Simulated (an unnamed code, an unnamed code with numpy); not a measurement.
# GaP: band edges, effective masses and transport, part 2 of 2

Wanted: the gap, valleys, effective masses and constant-relaxation-time transport of GaP.

unnamed code; DFT r2SCAN, scalar-relativistic, plane waves, PAW; PAW set soft_1.

So far, gap on the ground-state mesh (eV): step 2 (a first look on a coarse mesh) 1.91; step 3 (relaxing cell and atoms, k-mesh 8×8×8, smearing width 0.02 eV) 1.90. The relaxed cell has a = 5.452 Å (conventional setting).

## (5) Band mesh and path

Transport needs the bands over the whole zone. They are solved at fixed density on 18×18×18 points, with empty bands.

input.yaml reads:

```yaml
crystal:
  lattice:
    - [0.0, 2.7257815206, 2.7257815206]
    - [2.7257815206, 0.0, 2.7257815206]
    - [2.7257815206, 2.7257815206, 0.0]
  atoms:
    - { symbol: P, position: [0.0, 0.0, 0.0] }
    - { symbol: Ga, position: [0.25, 0.25, 0.25] }
kpoints:
  mp_grid: { grid: [8, 8, 8] }
  band_path:
    path:
      - [[0.0, 0.0, 0.0], [-0.5, -0.5, 0.0], [-0.375, -0.375, 0.25]]
      - [[-0.375, 0.0, 0.375], [0.0, 0.0, 0.0], [0.0, 0.0, 0.5], [-0.5, -0.25, 0.25], [-0.5, -0.5, 0.0]]
    npoints: 8
hamiltonian:
  xc: r2scan
  pseudopotentials: { kind: paw, paw: { folder: soft_1 } }
scf:
  occupations: { method: gaussian, width: 0.01 }
  n_extra_bands: 8
output:
  eigenvalues: true
  boltztrap: { nscf_kmesh: [18, 18, 18] }
checkpoint:
  read: start.run
  write: ck
  compress: false
  write_wavefunctions: false
  write_every: 100000
```

Run with:

```
dft run input.yaml --threads 8 --pin off --max-ram 16384MiB --backend cpu --events-out ev --progress --plain --runs-dir out
```

Numbers of over 12 decimals in the logs are rounded to 6 here.

What it wrote:

```text
[...]
Crystal: 2 atoms, lattice volume = 40.504 Å³
Basis set: ecut = 500 eV, 965 PW (Γ), exchange–correlation on 120×120×120 points (64 copies of the dense FFT grid, shifted against one another)
Bands: 17, of which v1, the nominal top of the filled ones, is band 9 counted from 1 (8 counted from 0)
Symmetry: 24 space group operations
[...]
k-points: 29 of 512 (time reversal used)
[...]
Stability of the state it starts from, as read at its close in the unpolarized treatment: not read negative (Ritz values of 1 − χ₀K, real part plus size of imaginary part, from 0.83 to 3.0, by its mixing steps under the symmetry group of the SCF that read it)
[...]
SCF iter   3: F=-4550.489956 eV  HF=-4550.489956 eV  |F-HF|=6.57e-10  |Δ(HF+E_count)|=   1.20e-9  Δρ=1.81e-6  dr2=1.05e-9  dr2_τ=3.39e-11  ethr=2.26e-11  ⟨swp⟩=1.0  Hψ=1305  notcnv=0
SCF 1 converged in 3 iterations: F = -4550.489956 eV  dr2 = 1.05e-9
[...]
NSCF: frozen V_eff on 50 k-points
[...]
SCF converged after 3 iterations
Free energy (F): -4550.489956 eV
[...]
Internal energy: -4550.489956 eV  (E = F + TS)
E sigma→0 (E₀):  -4550.489956 eV
Fermi energy:    7.824961 eV
[...]
--- Band table (eV; the first three rows and the last of 29) ---
  k-point 0: bands = [... 5 lower, -6.1430, 6.8765, 6.8765, 6.8765, 9.2379, 11.0505, 11.0505, 11.0505, ... 4 higher]
  k-point 1: bands = [... 5 lower, -5.9293, 5.2533, 6.6376, 6.6376, 9.7679, 11.4165, 11.4165, 11.7344, ... 4 higher]
  k-point 2: bands = [... 5 lower, -5.3269, 2.9126, 6.1851, 6.1851, 9.4212, 11.9463, 11.9463, 13.7633, ... 4 higher]
  k-point 28: bands = [... 5 lower, -2.9545, 0.1454, 3.1676, 3.3376, 11.9095, 12.1705, 13.4195, 13.4591, ... 4 higher]
```

Run time: 6.6 s. Hardware: 8 threads of Intel Xeon at 2.50GHz (Skylake/Cascade Lake), shared host; peak memory 0.48 GiB.

Electronic bands along the path, in eV, zero at the Fermi level of the run; v1 is the highest filled band, c1 the lowest empty one:

```tsv
point	v3	v2	v1	c1	c2	c3	c4
Γ	-0.95	-0.95	-0.95	1.41	3.23	3.23	3.23
halfway	-4.68	-2.70	-2.70	1.50	3.16	6.24	6.24
X	-7.90	-3.75	-3.75	0.96	1.15	10.36	10.36
halfway	-7.84	-4.31	-3.63	1.17	2.10	9.23	9.35
U	-7.68	-5.03	-3.30	1.52	4.23	7.82	7.87
jump to K	-7.68	-5.03	-3.30	1.52	4.23	7.82	7.87
halfway	-5.29	-3.47	-1.64	2.73	4.40	4.43	5.37
Γ	-0.95	-0.95	-0.95	1.41	3.23	3.23	3.23
halfway	-4.91	-1.64	-1.64	1.60	4.12	4.12	5.94
L	-7.79	-2.12	-2.12	1.09	4.09	4.09	7.88
halfway	-7.56	-4.24	-2.96	2.87	3.69	5.96	7.46
W	-7.68	-4.66	-4.49	4.08	4.35	5.59	5.63
halfway	-7.80	-4.24	-4.16	2.10	2.30	8.12	8.22
X	-7.90	-3.75	-3.75	0.96	1.15	10.36	10.36
```

The electronic bands as a text plot (rows in eV, shown from -7.9 to 3.2 only):

```
    3.0 |++++ ++                      ++              ++
    2.5 |  ++   ++      +   +++++++                  +       +
    2.1 | +  +    +    +   +       +++   ++         +        +
    1.6 |+    ++   ++    ++           +++  ++++               ++
    1.1 |       +++  ++++                      +++++           ++
    0.7 |          ++
    0.2 |
   -0.3 |
   -0.7 |
   -1.2 |**                      **********
   -1.6 | ***                   *  ***  *  ****
   -2.1 |    *                **               *****
   -2.6 |  ** **            **   **      **       ****
   -3.0 |       **         *       **               * *
   -3.5 |    *    *** *****     *                    * *
   -4.0 |            **          **        *            *    ****
   -4.4 |              **     **                      *  *****
   -4.9 |     **         ** **              *          ****
   -5.3 |                  *    *
   -5.8 |       **                           **
   -6.3 |                     **
   -6.7 |         *         **                 *
   -7.2 |                  *
   -7.7 |          ********                     *****************
         Γ           X  U|K            Γ         L        W     X
```

The path shows an indirect gap of 1.85 eV (valence top at Γ, conduction bottom between Γ and X). The least direct gap is 2.36 eV.

## (6) Search between mesh points

An extremum need not lie on a mesh point. Small steps around each candidate give slope and curvature, and a Newton step moves towards the true extremum.

input.yaml, the sections that differ from step 5:

```yaml
kpoints:
  mp_grid: { grid: [8, 8, 8] }
output:
  eigenvalues: true
  eigenstates:
    kpoints:
      - [0.0, 0.444444444, 0.444444444]
      - [0.0, 0.468500706, 0.468500706]
      - [0.024056261, 0.444444444, 0.468500706]
      - [0.024056261, 0.468500706, 0.444444444]
      - [0.017010345, 0.46145479, 0.478465135]
      - [-0.017010345, 0.46145479, 0.444444444]
      - [0.017010345, 0.478465135, 0.46145479]
      - [-0.017010345, 0.444444444, 0.46145479]
      - [0.034020691, 0.46145479, 0.46145479]
      - [0.0, 0.427434099, 0.46145479]
      - [0.0, 0.420388183, 0.420388183]
      - [-0.024056261, 0.444444444, 0.420388183]
      - [-0.024056261, 0.420388183, 0.444444444]
      - [-0.017010345, 0.427434099, 0.410423754]
      - [0.017010345, 0.427434099, 0.444444444]
      - [-0.017010345, 0.410423754, 0.427434099]
      - [0.017010345, 0.444444444, 0.427434099]
      - [-0.034020691, 0.427434099, 0.427434099]
      - [0.0, 0.46145479, 0.427434099]
# crystal, hamiltonian, scf, checkpoint: as in step 5
```

What it wrote:

```text
[...]
Crystal: 2 atoms, lattice volume = 40.504 Å³
Basis set: ecut = 500 eV, 965 PW (Γ), exchange–correlation on 120×120×120 points (64 copies of the dense FFT grid, shifted against one another)
Bands: 17, of which v1, the nominal top of the filled ones, is band 9 counted from 1 (8 counted from 0)
Symmetry: 24 space group operations
[...]
k-points: 29 of 512 (time reversal used)
[...]
SCF iter   3: F=-4550.489956 eV  HF=-4550.489956 eV  |F-HF|=6.57e-10  |Δ(HF+E_count)|=   1.20e-9  Δρ=1.81e-6  dr2=1.05e-9  dr2_τ=3.39e-11  ethr=2.26e-11  ⟨swp⟩=1.0  Hψ=1305  notcnv=0
SCF 1 converged in 3 iterations: F = -4550.489956 eV  dr2 = 1.05e-9
[...]
SCF converged after 3 iterations
Free energy (F): -4550.489956 eV
[...]
Internal energy: -4550.489956 eV  (E = F + TS)
E sigma→0 (E₀):  -4550.489956 eV
Fermi energy:    7.824961 eV
[...]
--- Band table (eV; the first three rows and the last of 29) ---
  k-point 0: bands = [... 5 lower, -6.1430, 6.8765, 6.8765, 6.8765, 9.2379, 11.0505, 11.0505, 11.0505, ... 4 higher]
  k-point 1: bands = [... 5 lower, -5.9293, 5.2533, 6.6376, 6.6376, 9.7679, 11.4165, 11.4165, 11.7344, ... 4 higher]
  k-point 2: bands = [... 5 lower, -5.3269, 2.9126, 6.1851, 6.1851, 9.4212, 11.9463, 11.9463, 13.7633, ... 4 higher]
  k-point 28: bands = [... 5 lower, -2.9545, 0.1454, 3.1676, 3.3376, 11.9095, 12.1705, 13.4195, 13.4591, ... 4 higher]
```

Elapsed: 2.5 s, on 8 threads; peak memory 0.48 GiB; 11 s of CPU time.

## (7) Search between mesh points

input.yaml, the sections that differ from step 6:

```yaml
output:
  eigenvalues: true
  eigenstates:
    kpoints:
      - [0.0, 0.425982513, 0.425982513]
      - [0.0, 0.434001267, 0.434001267]
      - [0.008018754, 0.425982513, 0.434001267]
      - [0.008018754, 0.434001267, 0.425982513]
      - [0.005670115, 0.431652628, 0.437322743]
      - [-0.005670115, 0.431652628, 0.425982513]
      - [0.005670115, 0.437322743, 0.431652628]
      - [-0.005670115, 0.425982513, 0.431652628]
      - [0.01134023, 0.431652628, 0.431652628]
      - [0.0, 0.420312398, 0.431652628]
      - [0.0, 0.417963759, 0.417963759]
      - [-0.008018754, 0.425982513, 0.417963759]
      - [-0.008018754, 0.417963759, 0.425982513]
      - [-0.005670115, 0.420312398, 0.414642283]
      - [0.005670115, 0.420312398, 0.425982513]
      - [-0.005670115, 0.414642283, 0.420312398]
      - [0.005670115, 0.425982513, 0.420312398]
      - [-0.01134023, 0.420312398, 0.420312398]
      - [0.0, 0.431652628, 0.420312398]
# crystal, kpoints, hamiltonian, scf, checkpoint: as in step 6
```

What it wrote:

```text
[...]
Crystal: 2 atoms, lattice volume = 40.504 Å³
Basis set: ecut = 500 eV, 965 PW (Γ), exchange–correlation on 120×120×120 points (64 copies of the dense FFT grid, shifted against one another)
Bands: 17, of which v1, the nominal top of the filled ones, is band 9 counted from 1 (8 counted from 0)
Symmetry: 24 space group operations
[...]
k-points: 29 of 512 (time reversal used)
[...]
--- Band table (eV; the first three rows and the last of 29) ---
  k-point 0: bands = [... 5 lower, -6.1430, 6.8765, 6.8765, 6.8765, 9.2379, 11.0505, 11.0505, 11.0505, ... 4 higher]
  k-point 1: bands = [... 5 lower, -5.9293, 5.2533, 6.6376, 6.6376, 9.7679, 11.4165, 11.4165, 11.7344, ... 4 higher]
  k-point 2: bands = [... 5 lower, -5.3269, 2.9126, 6.1851, 6.1851, 9.4212, 11.9463, 11.9463, 13.7633, ... 4 higher]
  k-point 28: bands = [... 5 lower, -2.9545, 0.1454, 3.1676, 3.3376, 11.9095, 12.1705, 13.4195, 13.4591, ... 4 higher]
[key lines of the parts left out:]
SCF converged after 3 iterations
Free energy (F): -4550.489956 eV
Fermi energy:    7.824961 eV
```

Elapsed: 2.5 s, on 8 threads; peak memory 0.47 GiB; 11 s of CPU time.

## (8) Effective masses

Central differences along 13 directions give the curvature at each extremum. Two step lengths are used, which the caption names.

input.yaml, the sections that differ from step 7:

```yaml
output:
  eigenvalues: true
  eigenstates:
    kpoints:
      - [0.0, 0.425262284, 0.425262284]
      - [0.0, 0.428732857, 0.428732857]
      - [0.003470573, 0.425262284, 0.428732857]
      - [0.003470573, 0.428732857, 0.425262284]
      - [0.002454066, 0.42771635, 0.430170416]
      - [-0.002454066, 0.42771635, 0.425262284]
      - [0.002454066, 0.430170416, 0.42771635]
      - [-0.002454066, 0.425262284, 0.42771635]
      [... 204 more points cut here ...]
# crystal, kpoints, hamiltonian, scf, checkpoint: as in step 7
```

What it wrote:

```text
[...]
Crystal: 2 atoms, lattice volume = 40.504 Å³
Basis set: ecut = 500 eV, 965 PW (Γ), exchange–correlation on 120×120×120 points (64 copies of the dense FFT grid, shifted against one another)
Bands: 17, of which v1, the nominal top of the filled ones, is band 9 counted from 1 (8 counted from 0)
Symmetry: 24 space group operations
[...]
k-points: 29 of 512 (time reversal used)
[...]
SCF iter   3: F=-4550.489956 eV  HF=-4550.489956 eV  |F-HF|=6.57e-10  |Δ(HF+E_count)|=   1.20e-9  Δρ=1.81e-6  dr2=1.05e-9  dr2_τ=3.39e-11  ethr=2.26e-11  ⟨swp⟩=1.0  Hψ=1305  notcnv=0
SCF 1 converged in 3 iterations: F = -4550.489956 eV  dr2 = 1.05e-9
[...]
SCF converged after 3 iterations
Free energy (F): -4550.489956 eV
[...]
Internal energy: -4550.489956 eV  (E = F + TS)
E sigma→0 (E₀):  -4550.489956 eV
Fermi energy:    7.824961 eV
[...]
--- Band table (eV; the first three rows and the last of 29) ---
  k-point 0: bands = [... 5 lower, -6.1430, 6.8765, 6.8765, 6.8765, 9.2379, 11.0505, 11.0505, 11.0505, ... 4 higher]
  k-point 1: bands = [... 5 lower, -5.9293, 5.2533, 6.6376, 6.6376, 9.7679, 11.4165, 11.4165, 11.7344, ... 4 higher]
  k-point 2: bands = [... 5 lower, -5.3269, 2.9126, 6.1851, 6.1851, 9.4212, 11.9463, 11.9463, 13.7633, ... 4 higher]
  k-point 28: bands = [... 5 lower, -2.9545, 0.1454, 3.1676, 3.3376, 11.9095, 12.1705, 13.4195, 13.4591, ... 4 higher]
```

The job ended after 5.6 s (8 threads; peak memory 0.48 GiB).

This step gave:

```yaml
gap: 1.846 eV
least_direct_gap_at_the_extrema: 2.361 eV
```

Principal masses from central differences at 0.008 and 0.03 1/Å; none where several bands meet, where no mass tensor could be fitted or where the gap at the point is too small for a parabola. Band extrema:

```tsv
band	point	k1	k2	k3	valleys in the zone	degeneracy	E - E_VBM (eV)	direct gap there (eV)	m1 (m_e)	m2 (m_e)	m3 (m_e)	DOS mass of one valley (m_e)	conductivity mass (m_e)	non-parabolicity (1/eV)
conduction	Γ-X 0.85	0	0.4253	0.4253	6	1	1.846	4.549	0.225	0.225	1.03	0.374	0.305	-
conduction	L	0	0	-0.5	4	1	2.043	3.213	0.139	0.139	1.7	0.321	0.201	-
conduction	Γ	0	0	0	1	1	2.361	2.361	0.132	0.132	0.132	0.132	0.132	-
valence	Γ	0	0	0	1	3	0	2.361	-	-	-	-	-	-
```

Cartesian directions of the cell. Directional masses, by row:

```tsv
band	point	branch from the edge	offset from the edge (eV)	m along 100 (m_e)	m along 010 (m_e)	m along 001 (m_e)	m along 110 (m_e)	m along 101 (m_e)	m along 011 (m_e)	m along 111 (m_e)
conduction	Γ-X 0.85	1	0	1.03	0.225	0.225	0.369	0.369	0.226	0.305
conduction	L	1	0	0.201	0.201	0.201	0.357	0.139	0.139	0.155
conduction	Γ	1	0	0.132	0.132	0.132	0.132	0.132	0.132	0.132
valence	Γ	1	0	0.368	0.368	0.368	2.58	2.58	2.58	0.859
valence	Γ	2	0	0.368	0.368	0.368	0.368	0.368	0.368	0.859
valence	Γ	3	0	0.126	0.126	0.126	0.0972	0.0972	0.0972	0.0904
```

The band alignment (eV, zero at the valence-band maximum):

```tsv
	energy (eV)
conduction Γ-X 0.85	1.85
conduction L	2.04
conduction Γ	2.36
valence Γ	0.00
valence Γ	0.00
valence Γ	0.00
```

The refined gap is 1.846 eV, 51 meV under the value on the ground-state mesh, which misses an extremum. The valence top is threefold here, which spin–orbit coupling would split.

## (9) Boltzmann transport at constant relaxation time

The bands are interpolated by star functions and summed on a fine mesh. With rigid bands and one relaxation time τ, the Seebeck coefficient is free of τ and the conductivities scale with it.

This step: DFT r2SCAN, scalar-relativistic, plane waves, PAW; PAW set soft_1 (unnamed code with numpy post-processing).

Numbers from this step:

- hole density-of-states mass at 300 K: 1.2 m_e, all valleys
- electron density-of-states mass at 300 K: 1.24 m_e, all valleys; rough where light
- gap used: 1.846 eV

Rigid bands, constant relaxation time; rows that the mesh does not resolve are left out; x, y and z agree. Transport, by row, the first 40 of 48 rows:

```tsv
T (K)	doping (cm^-3, + holes)	mu - E_VBM (eV)	S x (uV/K)	sigma/tau x (1/(Ω m s))	kappa_e/tau x (W/(m K s))	S² sigma/tau x (W/(m K² s))	R_H, B along z (cm³/C)	Lorenz number (1e-8 V²/K²)	conductivity mass (m_e)	minority/majority carriers	mean S with tau ~ 1/DOS (uV/K)
300	-1.00e21	2.09	-57.8	6.76e19	5.04e14	2.26e11	-0.00404	2.48	0.417	2.60e-37	-26.1
300	-3.00e20	1.962	-82.9	2.17e19	1.49e14	1.49e11	-0.0159	2.3	0.39	1.20e-34	-47.4
300	-1.00e20	1.895	-145.9	7.92e18	4.69e13	1.69e11	-0.0515	1.97	0.356	4.80e-33	-106.7
300	-3.00e19	1.849	-237	2.47e18	1.35e13	1.39e11	-0.175	1.83	0.343	9.50e-32	-193.3
300	-1.00e19	1.816	-327.9	8.32e17	4.44e12	8.94e10	-0.527	1.78	0.339	1.00e-30	-282.5
300	-3.00e18	1.783	-430.3	2.51e17	1.33e12	4.64e10	-1.76	1.76	0.337	1.20e-29	-384.3
300	-1.00e18	1.755	-524.5	8.36e16	4.41e11	2.30e10	-5.28	1.76	0.337	1.10e-28	-478.4
300	-1.00e17	1.695	-722.8	8.37e15	4.41e10	4.37e9	-52.8	1.75	0.337	1.10e-26	-676.5
300	1.00e17	0.1498	745.7	6.69e15	4.04e10	3.72e9	66.5	2.02	0.421	1.10e-26	667.3
300	1.00e18	0.09	547.6	6.70e16	4.04e11	2.01e10	6.64	2.01	0.421	1.10e-28	469.4
300	3.00e18	0.0611	453.5	2.01e17	1.21e12	4.14e10	2.2	2.01	0.42	1.20e-29	375.8
300	1.00e19	0.0283	351.7	6.76e17	4.03e12	8.35e10	0.654	1.99	0.417	1.00e-30	276
300	3.00e19	-0.0047	261.8	2.06e18	1.20e13	1.41e11	0.212	1.95	0.411	9.40e-32	193.1
300	1.00e20	-0.0494	168.6	7.07e18	3.98e13	2.01e11	0.0595	1.88	0.399	5.00e-33	125.1
300	3.00e20	-0.1125	89.1	2.13e19	1.30e14	1.69e11	0.0184	2.03	0.396	1.40e-34	70
300	1.00e21	-0.254	39.5	6.39e19	4.59e14	1.00e11	0.0051	2.39	0.441	1.80e-37	20.4
600	-1.00e21	2.076	-107.2	6.92e19	1.00e15	7.95e11	-0.00415	2.41	0.407	3.90e-19	-56.5
600	-3.00e20	1.94	-162.1	2.13e19	3.02e14	5.59e11	-0.0151	2.37	0.397	1.80e-17	-102.1
600	-1.00e20	1.856	-237.3	7.38e18	9.72e13	4.16e11	-0.048	2.19	0.382	2.80e-16	-178.1
600	-3.00e19	1.784	-334	2.26e18	2.86e13	2.52e11	-0.163	2.11	0.375	3.80e-15	-274.8
600	-1.00e19	1.724	-426.6	7.56e17	9.46e12	1.38e11	-0.493	2.09	0.373	3.60e-14	-367.4
600	-3.00e18	1.661	-529.7	2.27e17	2.83e12	6.38e10	-1.65	2.08	0.372	4.10e-13	-470.4
600	-1.00e18	1.603	-624.1	7.58e16	9.43e11	2.95e10	-4.94	2.07	0.372	3.70e-12	-564.8
600	-1.00e17	1.484	-822.5	7.58e15	9.43e10	5.13e9	-49.4	2.07	0.371	3.70e-10	-763.2
600	1.00e17	0.3611	829.5	6.89e15	7.09e10	4.74e9	58.1	1.71	0.409	3.70e-10	776.9
600	1.00e18	0.2419	631.2	6.89e16	7.09e11	2.75e10	5.81	1.71	0.409	3.70e-12	578.7
600	3.00e18	0.1848	536.6	2.07e17	2.13e12	5.95e10	1.93	1.71	0.409	4.10e-13	484.4
600	1.00e19	0.1216	433.1	6.90e17	7.11e12	1.29e11	0.579	1.72	0.409	3.60e-14	381.8
600	3.00e19	0.0619	339.2	2.07e18	2.14e13	2.38e11	0.192	1.72	0.408	3.80e-15	290.4
600	1.00e20	-0.0102	238.1	6.91e18	7.31e13	3.92e11	0.0563	1.76	0.408	2.80e-16	196
600	3.00e20	-0.0942	150.9	2.05e19	2.33e14	4.67e11	0.0181	1.9	0.413	1.80e-17	117
600	1.00e21	-0.245	78.5	6.33e19	8.45e14	3.90e11	0.00509	2.22	0.445	3.00e-19	47.4
900	-1.00e21	2.054	-148.4	7.04e19	1.46e15	1.55e12	-0.00419	2.3	0.4	6.60e-13	-88.1
900	-3.00e20	1.901	-222.6	2.12e19	4.47e14	1.05e12	-0.0147	2.34	0.398	1.60e-11	-151
900	-1.00e20	1.796	-305.3	7.19e18	1.49e14	6.70e11	-0.0454	2.3	0.392	1.90e-10	-232.4
900	-3.00e19	1.695	-404.5	2.17e18	4.45e13	3.56e11	-0.153	2.28	0.389	2.30e-9	-331.4
900	-1.00e19	1.608	-497.8	7.26e17	1.48e13	1.80e11	-0.461	2.27	0.388	2.10e-8	-424.7
900	-3.00e18	1.514	-601.1	2.18e17	4.44e12	7.88e10	-1.54	2.27	0.388	2.40e-7	-528
900	-1.00e18	1.428	-695.6	7.27e16	1.48e12	3.52e10	-4.62	2.27	0.388	2.10e-6	-622.5
900	-1.00e17	1.249	-893.5	7.27e15	1.56e11	5.81e9	-46.2	2.39	0.388	2.10e-4	-820.3
```

Mean of the diagonal. Table of Seebeck coefficient by p-type doping:

```tsv
p-type doping (cm^-3)	300 K (μV/K)	600 K (μV/K)	900 K (μV/K)
1.0e17	746	830	877
1.0e18	548	631	679
3.0e18	454	537	585
1.0e19	352	433	481
3.0e19	262	339	387
1.0e20	169	238	285
3.0e20	89.1	151	196
1.0e21	39.5	78.5	113
```

Table of density of states by energy, zero at the valence-band maximum; read off at these points:

```tsv
energy (eV)	density of states (states/eV/cell)
-1.44	1.33
-1.40	1.26
-1.20	1.20
-1.00	0.811
-0.80	0.614
-0.60	0.467
-0.40	0.325
-0.20	0.202
0.00	0.014
0.20	0
0.40	0
0.60	0
0.80	0
1.00	0
1.20	0
1.40	0
1.60	0
1.80	0
2.00	0.169
2.20	0.445
2.40	0.666
2.60	0.798
2.80	1.16
3.00	1.48
3.12	1.88
3.20	1.75
```

Settings: bands on 18×18×18 points, 1247 star functions (5 a point), sums on 108×108×108; no shift of the gap.

The thermal density-of-states mass of electrons, 1.2 mₑ, agrees with 1.2 mₑ from the curvature and the valley count.

## (10) Outcome

* gap: 1.846 eV, indirect
* valence-band maximum: Γ
* conduction-band minimum: Γ–X at 0.85
* electron masses (mₑ): 0.225, 0.225, 1.03
* electron valleys: 6
* hole masses along [100], from the top branch down (mₑ): 0.368, 0.368, 0.126
* hole masses along [111], from the top branch down (mₑ): 0.859, 0.859, 0.0904
* Seebeck coefficient at 300 K, n-type 1e19 cm⁻³ (x, y, z): -328, -328, -328 µV/K
* Seebeck coefficient at 300 K, p-type 1e19 cm⁻³ (x, y, z): 352, 352, 352 µV/K

In words: GaP has an indirect gap of 1.85 eV at this level, from Γ to Γ–X at 0.85, with conductivity masses of 0.30 mₑ (from the curvature) for electrons and 0.42 mₑ (thermal average) for holes. The conduction valley is strongly anisotropic: its heaviest mass is 4.6 times its lightest. A second conduction valley lies only 0.197 eV higher and fills at high doping or temperature. The valence top is 3-fold degenerate, so holes have several branches whose masses depend on direction. Spin–orbit coupling, left out here, would split a branch off, which lowers the hole density of states and the p-type Seebeck coefficient. At 1e20 cm⁻³ and 300 K the power factor over τ is larger for holes, by a factor of 1.2; equal relaxation times are assumed, which favours heavy bands. Between 1e17 and 1e18 cm⁻³ the Seebeck coefficient of holes falls by 198 µV/K, the (k/e) ln 10 = 198 µV/K a decade of a non-degenerate gas. Semilocal functionals usually give gaps that are too small, and light masses that are too light along with them. Spin–orbit coupling is left out, which can shift and split bands of the heavier elements. The PAW files were made for PBE, whichever functional acts on the valence electrons.

[Launcher and loader lines and one remark on files are left out of these logs.]

[Logs are printed without paths, hosts, clocks, repeated set-up lines and the standing remarks that a program may print on its own settings, such as how far it seeks lower states.]

[Hosts, paths, dates, database ids (printed as entryN), source tags and the programs' standing remarks are cut or masked in the printed files.]
